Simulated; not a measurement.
# BaLiCl3 (built on the sites of a database entry of BaLiF3): phonon inputs changed, part 2 of 2

Wanted: the effect of changed and faulty phonon settings on BaLiCl3 (built on the sites of a database entry of BaLiF3).

DFT PBEsol, scalar-relativistic, plane waves, PAW.

So far, highest frequency on the path or at a solved wavevector (cm⁻¹): step 3 (the dispersion) 381.

The structure was built from a prototype and need not be the compound's stable phase.

### Step 4. Test: the unrelaxed cell

The change under test: the unrelaxed cell. Away from rest the second derivatives are not those of a minimum. Against the base run the input also has its own field response in place of the typed tensors and a cap on SCF iterations.

Contents of input.yaml:

```yaml
crystal:
  lattice:
    - [4.19539, 0.0, 0.0]
    - [0.0, 4.19539, 0.0]
    - [0.0, 0.0, 4.19539]
  atoms:
    - { symbol: Ba, position: [0.0, 0.0, 0.0] }
    - { symbol: Li, position: [0.5, 0.5, 0.5] }
    - { symbol: Cl, position: [0.0, 0.5, 0.5] }
    - { symbol: Cl, position: [0.5, 0.5, 0.0] }
    - { symbol: Cl, position: [0.5, 0.0, 0.5] }
kpoints:
  mp_grid: { grid: [4, 4, 4] }
hamiltonian:
  xc: pbesol
scf:
  occupations: { method: fixed }
  max_iter: 90
output:
  eigenvalues: true
phonons:
  method: dfpt
  dielectric: true
  rigid_motions: translations
  qmesh: [2, 2, 2]
  temperatures: { t_max: 1000, t_step: 50 }
  qpath:
    path:
      - [[0.0, 0.0, 0.0], [0.0, 0.5, 0.0], [0.5, 0.5, 0.0], [0.0, 0.0, 0.0], [0.5, 0.5, 0.5], [0.0, 0.5, 0.0]]
      - [[0.5, 0.5, 0.5], [0.5, 0.5, 0.0]]
    npoints: 10
```

Command:

```
$ dft run input.yaml --threads 4 --pin off --max-ram 7168MiB --backend cpu --events-out ev --progress --plain --runs-dir out
```

Numbers of over 12 decimals in the logs are rounded to 6 here.

Output:

```text
[...]
Crystal: 5 atoms, lattice volume = 73.844 Å³
Basis set: ecut = 420 eV, 1419 PW (Γ), exchange–correlation on 60×60×60 points (8 copies of the dense FFT grid, shifted against one another)
Bands: 22, of which v1, the nominal top of the filled ones, is band 17 counted from 1 (16 counted from 0)
Symmetry: 48 space group operations
k-points: 30 of 64 (irreducible under 2 space group operations, time reversal used)
[...]
SCF iter   1: F=—  HF=-9256.180052 eV  |F-HF|=—  |Δ(HF+E_count)|=         —  Δρ=5.56e-3  dr2=2.22e-2  ethr=1.77e-3  ⟨swp⟩=5.6  Hψ=3153  notcnv=0  defer=60
[...]
SCF iter   8: F=-9256.172703 eV  HF=-9256.172703 eV  |F-HF|=0.00e0  |Δ(HF+E_count)|=  1.27e-11  Δρ=6.66e-8  dr2=2.56e-12  ethr=1.00e-12  ⟨swp⟩=13.4  Hψ=5362  notcnv=0
SCF 1 converged in 8 iterations: F = -9256.172703 eV  dr2 = 2.56e-12
[...]
Bands: 18, of which v1, the nominal top of the filled ones, is band 17 counted from 1 (16 counted from 0)
k-points: 10 of 216
[...]
Eigensolver: Dense (10 Hₖ)
SCF iter   1: F=—  HF=-9256.168906 eV  |F-HF|=—  |Δ(HF+E_count)|=         —  Δρ=1.06e-4  dr2=2.27e-6  ethr=1.00e-1
[...]
SCF iter   3: F=-9256.168909 eV  HF=-9256.168909 eV  |F-HF|=8.59e-10  |Δ(HF+E_count)|=   6.68e-7  Δρ=3.26e-6  dr2=4.68e-9  ethr=1.93e-9
SCF 1 converged in 3 iterations: F = -9256.168909 eV  dr2 = 4.68e-9
[...]
WARN: field response: ε∞ stands inside a basis, on 6×6×6 points; the force constants stand on the 4×4×4 k-mesh, whose period is 12.57 times the interband length at k = (0.0000, 0.0000, 0.0000), direct gap 3.307 eV, under 14: take them and everything formed from them as unconverged, and compare with a denser kpoints.mp_grid
[...]
SCF converged after 8 iterations
Free energy (F): -9256.172703 eV
[...]
Internal energy: -9256.172703 eV  (E = F + TS)
E sigma→0 (E₀):  -9256.172703 eV
Fermi energy:    10.273088 eV
[...]
--- Band table (eV; the first three rows and the last of 30) ---
  k-point 0: bands = [... 13 lower, 8.2340, 10.2731, 10.2731, 10.2731, 13.5800, 13.5800, 14.9387, 14.9387, ... 1 higher]
  k-point 1: bands = [... 13 lower, 7.9557, 9.3242, 9.7531, 9.7531, 14.6199, 15.1619, 15.3046, 16.6675, ... 1 higher]
  k-point 2: bands = [... 13 lower, 8.0385, 8.0385, 9.1120, 9.1120, 15.9132, 16.5125, 17.1246, 17.6681, ... 1 higher]
  k-point 29: bands = [... 13 lower, 9.9639, 10.0932, 10.0932, 10.0932, 16.4041, 16.4041, 16.4041, 17.5515, ... 1 higher]
[...]
ASR residual: 1.329e-4 → 0.000e0 eV/Å²; symmetrization residual: 1.128e-6 eV/Å²
  ASR residual per site (eV/Å²): 2.31e-5 1.33e-4 2.85e-5 2.85e-5 2.85e-5
[...]
ε∞ (high-frequency dielectric tensor):
        4.751017     0.000000     0.000000
        0.000000     4.751017     0.000000
        0.000000     0.000000     4.751017
  ε⁰ (static dielectric tensor: ions relaxed, cell fixed):
        7.939653    -0.000000    -0.000000
       -0.000000     7.939653    -0.000000
       -0.000000    -0.000000     7.939653
  ε⁰ − ε∞ (ionic part):
        3.188637    -0.000000    -0.000000
       -0.000000     3.188637    -0.000000
       -0.000000    -0.000000     3.188637
[...]
Born effective charges Z* (e; rows j = field, columns β = displacement):
    site 0:
         3.08562    0.00000   -0.00000
        -0.00000    3.08562    0.00000
        -0.00000    0.00000    3.08562
    site 1:
         0.99622   -0.00000   -0.00000
        -0.00000    0.99622    0.00000
         0.00000    0.00000    0.99622
    site 2:
        -1.11360    0.00000   -0.00000
         0.00000   -1.48412    0.00000
         0.00000    0.00000   -1.48412
    site 3:
        -1.48412    0.00000   -0.00000
        -0.00000   -1.48412    0.00000
         0.00000    0.00000   -1.11360
    site 4:
        -1.48412   -0.00000    0.00000
        -0.00000   -1.11360    0.00000
         0.00000    0.00000   -1.48412
  Z* charge neutrality: 4.938e-4 e pre-enforcement
  solved inside a basis spanned on kpoints, on 6×6×6 k-points, its susceptibility summed on 8×8×8: ε∞ is read to err by 1.2e-2, Z* by 1.1e-2 e (field_mesh: kpoints solves on kpoints); Z* is corrected for what the basis lacks
  optical modes at Γ without the LO–TO term, one row a degenerate level:
      ω (cm⁻¹)  modes    IR ((D/Å)²/amu)
        163.41      3             4.7910
        219.61      3             0.0000
        290.46      3            10.8740
        662.57      3            10.0530
  optical modes at Γ + LO–TO along q̂ = [1.0000, 0.0000, 0.0000]:
      ω (cm⁻¹)  modes    IR ((D/Å)²/amu)
        163.41      2             3.1940
        182.37      1             0.7012
        219.61      3             0.0000
        290.46      2             7.2494
        328.28      1             3.9249
        662.57      2             6.7020
        679.09      1             3.9466
  optical modes at Γ + LO–TO along q̂ = [0.0000, 1.0000, 0.0000]:
      ω (cm⁻¹)  modes    IR ((D/Å)²/amu)
        163.41      2             3.1940
        182.37      1             0.7012
        219.61      3             0.0000
        290.46      2             7.2494
        328.28      1             3.9249
        662.57      2             6.7020
        679.09      1             3.9466
  optical modes at Γ + LO–TO along q̂ = [0.0000, 0.0000, 1.0000]:
      ω (cm⁻¹)  modes    IR ((D/Å)²/amu)
        163.41      2             3.1940
        182.37      1             0.7012
        219.61      3             0.0000
        290.46      2             7.2494
        328.28      1             3.9249
        662.57      2             6.7020
        679.09      1             3.9466
--- Phonons (arbitrary-q DFPT): 4 irreducible q on the 2×2×2 mesh ---
[...]
interpolated dispersion: 63 rows × 15 modes
[...]
zero-point energy: 0.286170 eV/cell   skipped modes (ω ≤ 0): 3   left out of the sums: 4.88e-5 of the cell's modes: C_V's classical limit lies that fraction below 3 k_B per atom; for a crystal, a wire or a layer, F and S can be off by more, and a phonons.interpolated_qmesh denser along its periods is the remedy for the sampling
```

The job ended after 36 s (4 threads of Arm Neoverse V2, shared host; peak memory 0.58 GiB; 2.2 min of CPU time).

The run finished. A setting was moved off its sound value on purpose, so it serves as a test and not as the result.

The fault put into the input: phonons at the unrelaxed input cell.

### Step 5. Test: a typed displacement of 0.01 Å

The change under test: a typed displacement of 0.01 Å. A short step drowns in force noise and a long one picks up anharmonic terms. Against the base run the input also has finite displacements, to which this key belongs, in place of linear response, in the unit cell and no typed dielectric and Born tensors.

Contents of input.yaml:

```yaml
crystal:
  lattice:
    - [4.7920317519, 0.0, 0.0]
    - [0.0, 4.7920317519, 0.0]
    - [0.0, 0.0, 4.7920317519]
  atoms:
    - { symbol: Ba, position: [0.0, 0.0, 0.0] }
    - { symbol: Li, position: [0.5, 0.5, 0.5] }
    - { symbol: Cl, position: [0.0, 0.5, 0.5] }
    - { symbol: Cl, position: [0.5, 0.5, 0.0] }
    - { symbol: Cl, position: [0.5, 0.0, 0.5] }
kpoints:
  mp_grid: { grid: [4, 4, 4] }
hamiltonian:
  xc: pbesol
scf:
  occupations: { method: fixed }
output:
  eigenvalues: true
phonons:
  method: fd
  supercell: [1, 1, 1]
  amplitude: 0.01
```

Output:

```text
[...]
Crystal: 5 atoms, lattice volume = 110.042 Å³
Basis set: ecut = 420 eV, 2109 PW (Γ), exchange–correlation on 72×72×72 points (8 copies of the dense FFT grid, shifted against one another)
Bands: 22, of which v1, the nominal top of the filled ones, is band 17 counted from 1 (16 counted from 0)
Symmetry: 48 space group operations
k-points: 10 of 64
[...]
SCF iter   1: F=—  HF=-9259.192803 eV  |F-HF|=—  |Δ(HF+E_count)|=         —  Δρ=4.02e-3  dr2=2.48e-2  ethr=1.77e-3  ⟨swp⟩=5.5  Hψ=1004  notcnv=0  defer=24
[...]
SCF iter   8: F=-9259.183675 eV  HF=-9259.183675 eV  |F-HF|=9.09e-11  |Δ(HF+E_count)|=   8.36e-9  Δρ=2.65e-7  dr2=1.68e-10  ethr=2.94e-12  ⟨swp⟩=10.7  Hψ=1696  notcnv=0
SCF 1 converged in 8 iterations: F = -9259.183675 eV  dr2 = 1.68e-10
[...]
Symmetry: 6 space group operations
k-points: 13 of 64 (time reversal used)
[...]
iter 1 solved again at ethr=1.46e-6 eV; its pass at ethr=3.10e-3 eV (dr2=4.97e-4 eV) is discarded
[...]
SCF iter   7: F=-9259.183657 eV  HF=-9259.183657 eV  |F-HF|=3.64e-12  |Δ(HF+E_count)|=  1.00e-10  Δρ=6.66e-8  dr2=3.84e-12  ethr=1.00e-12  ⟨swp⟩=4.5  Hψ=945  notcnv=0
SCF 2 converged in 7 iterations: F = -9259.183657 eV  dr2 = 3.84e-12
[...]
SCF iter   6: F=-9259.183555 eV  HF=-9259.183555 eV  |F-HF|=2.55e-11  |Δ(HF+E_count)|=  6.00e-10  Δρ=2.00e-7  dr2=3.47e-11  ethr=1.00e-12  ⟨swp⟩=4.9  Hψ=1142  notcnv=0
SCF 3 converged in 6 iterations: F = -9259.183555 eV  dr2 = 3.47e-11
Symmetry: 2 space group operations
k-points: 24 of 64 (time reversal used)
[...]
SCF iter   6: F=-9259.183537 eV  HF=-9259.183537 eV  |F-HF|=1.46e-11  |Δ(HF+E_count)|=  1.98e-10  Δρ=1.13e-7  dr2=1.16e-11  ethr=1.00e-12  ⟨swp⟩=4.8  Hψ=1897  notcnv=0
SCF 4 converged in 6 iterations: F = -9259.183537 eV  dr2 = 1.16e-11
SCF converged after 8 iterations
Free energy (F): -9259.183675 eV
[...]
Internal energy: -9259.183675 eV  (E = F + TS)
E sigma→0 (E₀):  -9259.183675 eV
Fermi energy:    4.670166 eV
[...]
--- Band table (eV; the first three rows and the last of 10) ---
  k-point 0: bands = [... 13 lower, 3.6953, 4.6161, 4.6161, 4.6161, 8.8193, 8.8193, 9.8180, 10.0820, ... 1 higher]
  k-point 1: bands = [... 13 lower, 3.5174, 4.0135, 4.4007, 4.4007, 9.4799, 9.6583, 10.2668, 10.8277, ... 1 higher]
  k-point 2: bands = [... 13 lower, 3.3970, 3.3970, 4.1657, 4.1657, 10.5022, 10.5043, 10.6459, 11.9833, ... 1 higher]
  k-point 9: bands = [... 13 lower, 4.5570, 4.6702, 4.6702, 4.6702, 10.1520, 10.1520, 10.1520, 11.1508, ... 1 higher]
--- Phonons: 3 displaced members + reference (amplitude 0.01 Å, Σ member SCF iterations 19) ---
  symmetry images taken by strict's conditions (phonons.symmetry_images: auto; settled by no image being taken that strict refuses)
  ASR residual: 3.806e-4 → 0.000e0 eV/Å²; symmetrization residual: 1.109e-4 eV/Å²
  largest component of a force at the reference: 1.0e-29 eV/Å
  ASR residual per site (eV/Å²): 4.02e-5 3.81e-4 1.66e-4 1.66e-4 1.66e-4
[...]
```

Wall time 3.3 s (4 threads); peak memory 0.4 GiB.

This step gave:

```
sum-rule residual before enforcement : 3.81e-4 eV/Å²
lowest optical zone-centre mode      : 38.67 cm⁻¹
```

Without the LO-TO term. Patterns of degenerate modes are one choice out of their space. The modes at Γ (shares of kinetic energy by element, %):

```tsv
mode	frequency (cm⁻¹)	symmetry	Ba %	Li %	Cl %
1	0.0	acoustic	55	3	42
2	0.0	acoustic	55	3	42
3	0.0	acoustic	55	3	42
4	38.7	T1u	45	2	53
5	38.7	T1u	45	2	53
6	38.7	T1u	45	2	53
7	91.0	T2u	0	0	100
8	91.0	T2u	0	0	100
9	91.0	T2u	0	0	100
10	183.4	T1u	0	18	81
11	183.4	T1u	0	18	81
12	183.4	T1u	0	18	81
13	339.7	T1u	0	77	23
14	339.7	T1u	0	77	23
15	339.7	T1u	0	77	23
```

With finite displacements and a typed displacement of 0.01 Å in place of linear response, the modes at Γ move by less than 0.1 cm⁻¹.

### Step 6. Test: listed wavevectors

The change under test: listed wavevectors. Wavevectors can be solved one by one, with no interpolation. Against the base run the input also has no typed dielectric and Born tensors.

input.yaml: that of step 5 with these lines changed.

```diff
@@ -20,4 +20,3 @@
 phonons:
-  method: fd
-  supercell: [1, 1, 1]
-  amplitude: 0.01
+  method: dfpt
+  qpoints: [[0.5, 0, 0], [0.5, 0.5, 0], [0.25, 0, 0]]
```

Output:

```text
[...]
Crystal: 5 atoms, lattice volume = 110.042 Å³
Basis set: ecut = 420 eV, 2109 PW (Γ), exchange–correlation on 72×72×72 points (8 copies of the dense FFT grid, shifted against one another)
Bands: 22, of which v1, the nominal top of the filled ones, is band 17 counted from 1 (16 counted from 0)
Symmetry: 48 space group operations
k-points: 10 of 64
[...]
SCF iter   1: F=—  HF=-9259.192795 eV  |F-HF|=—  |Δ(HF+E_count)|=         —  Δρ=4.02e-3  dr2=2.48e-2  ethr=1.77e-3  ⟨swp⟩=5.5  Hψ=1004  notcnv=0  defer=24
[...]
SCF iter  10: F=-9259.183675 eV  HF=-9259.183675 eV  |F-HF|=0.00e0  |Δ(HF+E_count)|=  3.64e-12  Δρ=6.95e-9  dr2=5.59e-14  ethr=1.00e-12  ⟨swp⟩=12.8  Hψ=1665  notcnv=0
SCF 1 converged in 10 iterations: F = -9259.183675 eV  dr2 = 5.59e-14
[...]
SCF converged after 10 iterations
Free energy (F): -9259.183675 eV
[...]
Internal energy: -9259.183675 eV  (E = F + TS)
E sigma→0 (E₀):  -9259.183675 eV
Fermi energy:    4.670161 eV
[...]
--- Band table (eV; the first three rows and the last of 10) ---
  k-point 0: bands = [... 13 lower, 3.6953, 4.6161, 4.6161, 4.6161, 8.8193, 8.8193, 9.8180, 10.0821, ... 1 higher]
  k-point 1: bands = [... 13 lower, 3.5174, 4.0134, 4.4006, 4.4006, 9.4799, 9.6583, 10.2668, 10.8277, ... 1 higher]
  k-point 2: bands = [... 13 lower, 3.3970, 3.3970, 4.1657, 4.1657, 10.5022, 10.5043, 10.6459, 11.9833, ... 1 higher]
  k-point 9: bands = [... 13 lower, 4.5570, 4.6702, 4.6702, 4.6702, 10.1520, 10.1520, 10.1520, 11.1508, ... 1 higher]
[...]
ASR residual: 2.163e-4 → 0.000e0 eV/Å²; symmetrization residual: 1.279e-6 eV/Å²
  ASR residual per site (eV/Å²): 2.22e-6 2.16e-4 6.53e-5 6.53e-5 6.53e-5
[...]
non-analytic LO–TO correction: not included (Born effective charges unavailable; polar crystals: no LO–TO splitting at Γ)
--- Phonons (arbitrary-q DFPT): 3 explicit q-points ---
  q = [0.5, 0, 0] (9 solved perturbations in 216 linear systems a pass and spin channel, the states on 27 of 64 k-point pairs; hermiticity 5.87e-7, symmetrization 1.32e-13): 29.56 29.56 71.69 71.69 96.50 108.81 109.62 109.62 154.85 176.92 176.92 225.70 340.16 340.16 362.78
[...]
```

Elapsed: 53 s, on 4 threads; peak memory 0.64 GiB.

This step gave:

| Item | Value |
| --- | --- |
| sum-rule residual before enforcement | 2.16e-4 eV/Å² |
| lowest optical zone-centre mode | 38.65 cm⁻¹ |

Frequencies (cm⁻¹) solved at each listed wavevector; negative means imaginary. Points related by symmetry give equal rows. Frequencies by wavevector, by row:

```tsv
q in reciprocal lattice units	mode 1	mode 2	mode 3	mode 4	mode 13	mode 14	mode 15
0.5 0 0	29.6	29.6	71.7	71.7	340.2	340.2	362.8
0.5 0.5 0	-73.1	31.6	53.5	53.5	340.8	363.1	363.1
0.25 0 0	26.2	26.2	56.8	56.8	339.9	339.9	373.9
```

Without the LO-TO term. Patterns of degenerate modes are one choice out of their space. The modes at Γ (shares of kinetic energy by element, %):

```tsv
mode	frequency (cm⁻¹)	symmetry	Ba %	Li %	Cl %
1	0.0	acoustic	55	3	42
2	0.0	acoustic	55	3	42
3	0.0	acoustic	55	3	42
4	38.6	T1u	45	2	53
5	38.6	T1u	45	2	53
6	38.6	T1u	45	2	53
7	91.0	T2u	0	0	100
8	91.0	T2u	0	0	100
9	91.0	T2u	0	0	100
10	183.3	T1u	0	18	81
11	183.3	T1u	0	18	81
12	183.3	T1u	0	18	81
13	339.7	T1u	0	77	23
14	339.7	T1u	0	77	23
15	339.7	T1u	0	77	23
```

Solved one by one, the lowest modes are 29.6 cm⁻¹ at q = (0.5, 0, 0), -73.1 cm⁻¹ at q = (0.5, 0.5, 0) and 26.2 cm⁻¹ at q = (0.25, 0, 0).

### Step 7. What came out

| Quantity | Value |
| --- | --- |
| highest optical mode at the zone centre (no LO-TO term), base | 340 cm⁻¹ |
| lowest optical zone-centre mode, base | 38.6 cm⁻¹ |
| highest optical mode at the zone centre (no LO-TO term), a typed displacement of 0.01 Å | 340 cm⁻¹ |
| lowest optical zone-centre mode, a typed displacement of 0.01 Å | 38.7 cm⁻¹ |
| highest optical mode at the zone centre (no LO-TO term), listed wavevectors | 340 cm⁻¹ |
| lowest optical zone-centre mode, listed wavevectors | 38.6 cm⁻¹ |

Of the tests that ran, the largest move (322.9 cm⁻¹) comes with the unrelaxed cell. With the unrelaxed cell the modes on the same q mesh, paired by rank, move by up to 322.9 cm⁻¹, and the result is not to be trusted. With finite displacements and a typed displacement of 0.01 Å in place of linear response, the modes at Γ move by less than 0.1 cm⁻¹. Solved one by one, the lowest modes are 29.6 cm⁻¹ at q = (0.5, 0, 0), -73.1 cm⁻¹ at q = (0.5, 0.5, 0) and 26.2 cm⁻¹ at q = (0.25, 0, 0). The base run itself has imaginary modes: it ran to its end, but the structure is not a minimum. Spin-orbit coupling is left out, which can matter for the heavy elements here. The starting cell was built on a prototype and not taken from a measurement, so the phase need not exist. These are harmonic frequencies at zero temperature: anharmonic shifts, linewidths and thermal expansion are left out.

[Logs are printed without paths, hosts, clocks, repeated set-up lines and the standing remarks that a program may print on its own settings, such as how far it seeks lower states.]

[Hosts, paths, dates, database ids (printed as entryN), source tags and the programs' standing remarks are cut or masked in the printed files.]
